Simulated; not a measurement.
# TiSi (model cell, started as CsCl type): phonon inputs changed, part 2 of 2

Wanted: the effect of changed and faulty phonon settings on TiSi (model cell, started as CsCl type).

DFT PBEsol, scalar-relativistic, plane waves, PAW.

So far, highest frequency on the path or at a solved wavevector (cm⁻¹): step 2 (the dispersion) 305.

The structure was built from a prototype and need not be the compound's stable phase.

**4. Test: response accuracy high**

The change under test: response accuracy high. The key sets when the response loops end. Against the base run the input also has a 2×2×2 q mesh.

Input file input.yaml:

```yaml
crystal:
  lattice:
    - [3.0785452698, 0.0, 0.0]
    - [0.0, 3.0785452698, 0.0]
    - [0.0, 0.0, 3.0785452698]
  atoms:
    - { symbol: Ti, position: [0.0, 0.0, 0.0] }
    - { symbol: Si, position: [0.5, 0.5, 0.5] }
kpoints:
  mp_grid: { grid: [12, 12, 12] }
hamiltonian:
  xc: pbesol
scf:
  occupations: { method: methfessel_paxton, width: 0.15 }
output:
  eigenvalues: true
phonons:
  method: dfpt
  qmesh: [2, 2, 2]
  temperatures: { t_max: 1000, t_step: 50 }
  qpath:
    path:
      - [[0.0, 0.0, 0.0], [0.0, 0.5, 0.0], [0.5, 0.5, 0.0], [0.0, 0.0, 0.0], [0.5, 0.5, 0.5], [0.0, 0.5, 0.0]]
      - [[0.5, 0.5, 0.5], [0.5, 0.5, 0.0]]
    npoints: 10
  response_accuracy: high
```

Launch:

```console
$ dft run input.yaml --threads 4 --pin off --max-ram 7168MiB --backend cpu --events-out ev --progress --plain --runs-dir out
```

Numbers of over 12 decimals in the logs are rounded to 6 here.

What it wrote:

```text
[...]
Crystal: 2 atoms, lattice volume = 29.177 Å³
Basis set: ecut = 420 eV, 587 PW (Γ), exchange–correlation on 48×48×48 points (8 copies of the dense FFT grid, shifted against one another)
Bands: 12, of which v1, the nominal top of the filled ones, is band 8 counted from 1 (7 counted from 0)
Symmetry: 48 space group operations
k-points: 84 of 1728
[...]
SCF iter   1: F=—  HF=-3096.096648 eV  |F-HF|=—  |Δ(HF+E_count)|=         —  Δρ=5.16e-3  dr2=1.29e-2  ethr=1.77e-3  ⟨swp⟩=5.0  Hψ=5329  notcnv=0
[...]
SCF iter   7: F=-3096.093572 eV  HF=-3096.093572 eV  |F-HF|=9.09e-13  |Δ(HF+E_count)|=  5.32e-11  S|Δr|=    0.00e0  Δρ=5.66e-8  dr2=6.68e-13  ethr=1.00e-12  ⟨swp⟩=3.9  Hψ=4266  notcnv=0
SCF 1 converged in 7 iterations: F = -3096.093572 eV  dr2 = 6.68e-13
[...]
SCF iter   2: F=-3096.093572 eV  HF=-3096.093572 eV  |F-HF|=1.36e-12  |Δ(HF+E_count)|=  9.81e-10  S|Δr|=    0.00e0  Δρ=5.56e-8  dr2=1.16e-12  ethr=1.00e-12  ⟨swp⟩=4.2  Hψ=3676  notcnv=0
SCF 2 converged in 2 iterations: F = -3096.093572 eV  dr2 = 1.16e-12
[...]
SCF converged after 7 iterations
[...]
Free energy (F): -3096.093572 eV
[...]
Internal energy: -3096.093027 eV  (E = F + TS)
E sigma→0 (E₀):  -3096.093436 eV
Entropy (-TS):   -0.000545 eV (-0.273 meV/atom)
Fermi energy:    13.264895 eV
[...]
--- Band table (eV; the first three rows and the last of 84) ---
  k-point 0: bands = [... 4 lower, 1.8219, 11.6352, 11.6352, 15.3784, 15.3784, 15.3784, 15.8607, 15.8607]
  k-point 1: bands = [... 4 lower, 1.9355, 11.4739, 11.6951, 14.8276, 14.8276, 15.3964, 15.6207, 16.4861]
  k-point 2: bands = [... 4 lower, 2.2703, 10.8903, 11.8669, 14.1820, 14.1820, 15.3517, 15.4461, 17.3627]
  k-point 83: bands = [... 4 lower, 8.8864, 8.8864, 8.8864, 9.8629, 16.2695, 16.2695, 16.2695, 16.6097]
[...]
ASR residual: 9.742e-6 → 0.000e0 eV/Å²; symmetrization residual: 4.276e-9 eV/Å²
  ASR residual per site (eV/Å²): 9.74e-6 1.65e-6
  Γ frequencies (cm⁻¹): 0.00 0.00 0.00 275.55 275.55 275.55
--- Phonons (arbitrary-q DFPT): 4 irreducible q on the 2×2×2 mesh ---
[...]
interpolated dispersion: 62 rows × 6 modes
[...]
```

Wall time 24 s (4 threads of Arm Neoverse V2, shared host); peak memory 0.63 GiB; 92 s of CPU time.

Numbers from this step:

| Item | Value |
| --- | --- |
| sum-rule residual before enforcement | 9.74e-6 eV/Å² |
| lowest frequency on the path | -191.4 cm⁻¹ |
| lowest mode on the q mesh (acoustic modes at Γ apart) | -191.4 cm⁻¹ |

Frequencies (cm⁻¹) solved at each irreducible wavevector; negative means imaginary. Frequencies by wavevector, by row:

```csv
q in reciprocal lattice units,star,mode 1,mode 2,mode 3,mode 4,mode 5,mode 6
0 0 0,1,0,0,0,275.6,275.6,275.6
0 0 -0.5,3,-114.3,-114.3,167,181.8,188.5,188.5
0 -0.5 -0.5,3,-191.4,-191.4,130.6,176,304.8,304.8
-0.5 -0.5 -0.5,1,80.9,80.9,80.9,164.6,164.6,164.6
```

Patterns of degenerate modes are one choice out of their space. Modes at Γ, with each element's share of the kinetic energy:

```csv
mode,frequency (cm⁻¹),symmetry,Ti %,Si %
1,0.0,acoustic,63,37
2,0.0,acoustic,63,37
3,0.0,acoustic,63,37
4,275.6,T1u,37,63
5,275.6,T1u,37,63
6,275.6,T1u,37,63
```

With response accuracy high the modes at Γ move by less than 0.1 cm⁻¹.

**5. Test: a larger cell**

The change under test: a larger cell. A larger cell should soften most modes. Against the base run the input also has a 2×2×2 q mesh and a cap on SCF iterations.

Changes to input.yaml since step 4:

```diff
@@ -2,5 +2,5 @@
   lattice:
-    - [3.0785452698, 0.0, 0.0]
-    - [0.0, 3.0785452698, 0.0]
-    - [0.0, 0.0, 3.0785452698]
+    - [3.263257986, 0.0, 0.0]
+    - [0.0, 3.263257986, 0.0]
+    - [0.0, 0.0, 3.263257986]
   atoms:
@@ -14,2 +14,3 @@
   occupations: { method: methfessel_paxton, width: 0.15 }
+  max_iter: 50
 output:
@@ -25,2 +26 @@
     npoints: 10
-  response_accuracy: high
```

What it wrote:

```text
[...]
Crystal: 2 atoms, lattice volume = 34.750 Å³
Basis set: ecut = 420 eV, 691 PW (Γ), exchange–correlation on 48×48×48 points (8 copies of the dense FFT grid, shifted against one another)
Bands: 12, of which v1, the nominal top of the filled ones, is band 8 counted from 1 (7 counted from 0)
Symmetry: 48 space group operations
k-points: 84 of 1728
[...]
SCF iter   1: F=—  HF=-3095.757224 eV  |F-HF|=—  |Δ(HF+E_count)|=         —  Δρ=3.93e-3  dr2=3.86e-3  ethr=1.77e-3  ⟨swp⟩=5.0  Hψ=5329  notcnv=0
[...]
SCF iter   7: F=-3095.756400 eV  HF=-3095.756400 eV  |F-HF|=9.09e-13  |Δ(HF+E_count)|=  2.23e-11  S|Δr|=    0.00e0  Δρ=3.22e-8  dr2=3.99e-13  ethr=1.00e-12  ⟨swp⟩=5.1  Hψ=3826  notcnv=0
SCF 1 converged in 7 iterations: F = -3095.756400 eV  dr2 = 3.99e-13
[...]
SCF iter   2: F=-3095.756400 eV  HF=-3095.756400 eV  |F-HF|=1.36e-12  |Δ(HF+E_count)|=   9.49e-8  S|Δr|=    0.00e0  Δρ=2.29e-8  dr2=2.28e-13  ethr=1.00e-12  ⟨swp⟩=4.1  Hψ=3449  notcnv=0
SCF 2 converged in 2 iterations: F = -3095.756400 eV  dr2 = 2.28e-13
[...]
SCF converged after 7 iterations
[...]
Free energy (F): -3095.756400 eV
[...]
Internal energy: -3095.754942 eV  (E = F + TS)
E sigma→0 (E₀):  -3095.756036 eV
Entropy (-TS):   -0.001459 eV (-0.729 meV/atom)
Fermi energy:    10.722341 eV
[...]
--- Band table (eV; the first three rows and the last of 84) ---
  k-point 0: bands = [... 4 lower, 0.2724, 9.5422, 9.5422, 12.4053, 12.4053, 12.4053, 12.8290, 12.8290]
  k-point 1: bands = [... 4 lower, 0.3682, 9.3738, 9.5886, 11.9638, 11.9638, 12.4183, 12.5710, 13.3412]
  k-point 2: bands = [... 4 lower, 0.6508, 8.7633, 9.7206, 11.4426, 11.4426, 12.3000, 12.4540, 14.0784]
  k-point 83: bands = [... 4 lower, 6.7650, 7.0929, 7.0929, 7.0929, 13.3232, 13.3232, 13.3917, 13.3917]
[...]
ASR residual: 1.428e-5 → 0.000e0 eV/Å²; symmetrization residual: 3.486e-7 eV/Å²
  ASR residual per site (eV/Å²): 1.43e-5 5.93e-6
  Γ frequencies (cm⁻¹): 0.00 0.00 0.00 166.64 166.64 166.64
--- Phonons (arbitrary-q DFPT): 4 irreducible q on the 2×2×2 mesh ---
[...]
interpolated dispersion: 62 rows × 6 modes
[...]
```

Run time: 24 s. Hardware: 4 threads; peak memory 0.68 GiB.

The run finished. A setting was moved off its sound value on purpose, so it serves as a test and not as the result.

The fault put into the input: a cell 6 % too long on each side.

**6. Summary of results**

* highest optical mode at the zone centre (no LO-TO term), base: 276 cm⁻¹
* lowest optical zone-centre mode, base: 276 cm⁻¹
* highest optical mode at the zone centre (no LO-TO term), listed wavevectors: 276 cm⁻¹
* lowest optical zone-centre mode, listed wavevectors: 276 cm⁻¹
* highest optical mode at the zone centre (no LO-TO term), response accuracy high: 276 cm⁻¹
* lowest optical zone-centre mode, response accuracy high: 276 cm⁻¹

What this shows: Of the tests that ran, the largest move (108.9 cm⁻¹) comes with a larger cell. Solved one by one, the lowest modes are -114.3 cm⁻¹ at q = (0.5, 0, 0), -191.4 cm⁻¹ at q = (0.5, 0.5, 0) and -119.4 cm⁻¹ at q = (0.25, 0, 0). With response accuracy high the modes at Γ move by less than 0.1 cm⁻¹. With a larger cell the modes at Γ move by up to 108.9 cm⁻¹, and the result is not to be trusted. The base run itself has imaginary modes: it ran to its end, but the structure is not a minimum. With no gap, or one that is small against the smearing, the frequencies hang on the k mesh and the smearing, most of all near Kohn anomalies. The starting cell was built on a prototype and not taken from a measurement, so the phase need not exist. These are harmonic frequencies at zero temperature: anharmonic shifts, linewidths and thermal expansion are left out.

[Logs are printed without paths, hosts, clocks, repeated set-up lines and the standing remarks that a program may print on its own settings, such as how far it seeks lower states.]

[Hosts, paths, dates, database ids (printed as entryN), source tags and the programs' standing remarks are cut or masked in the printed files.]
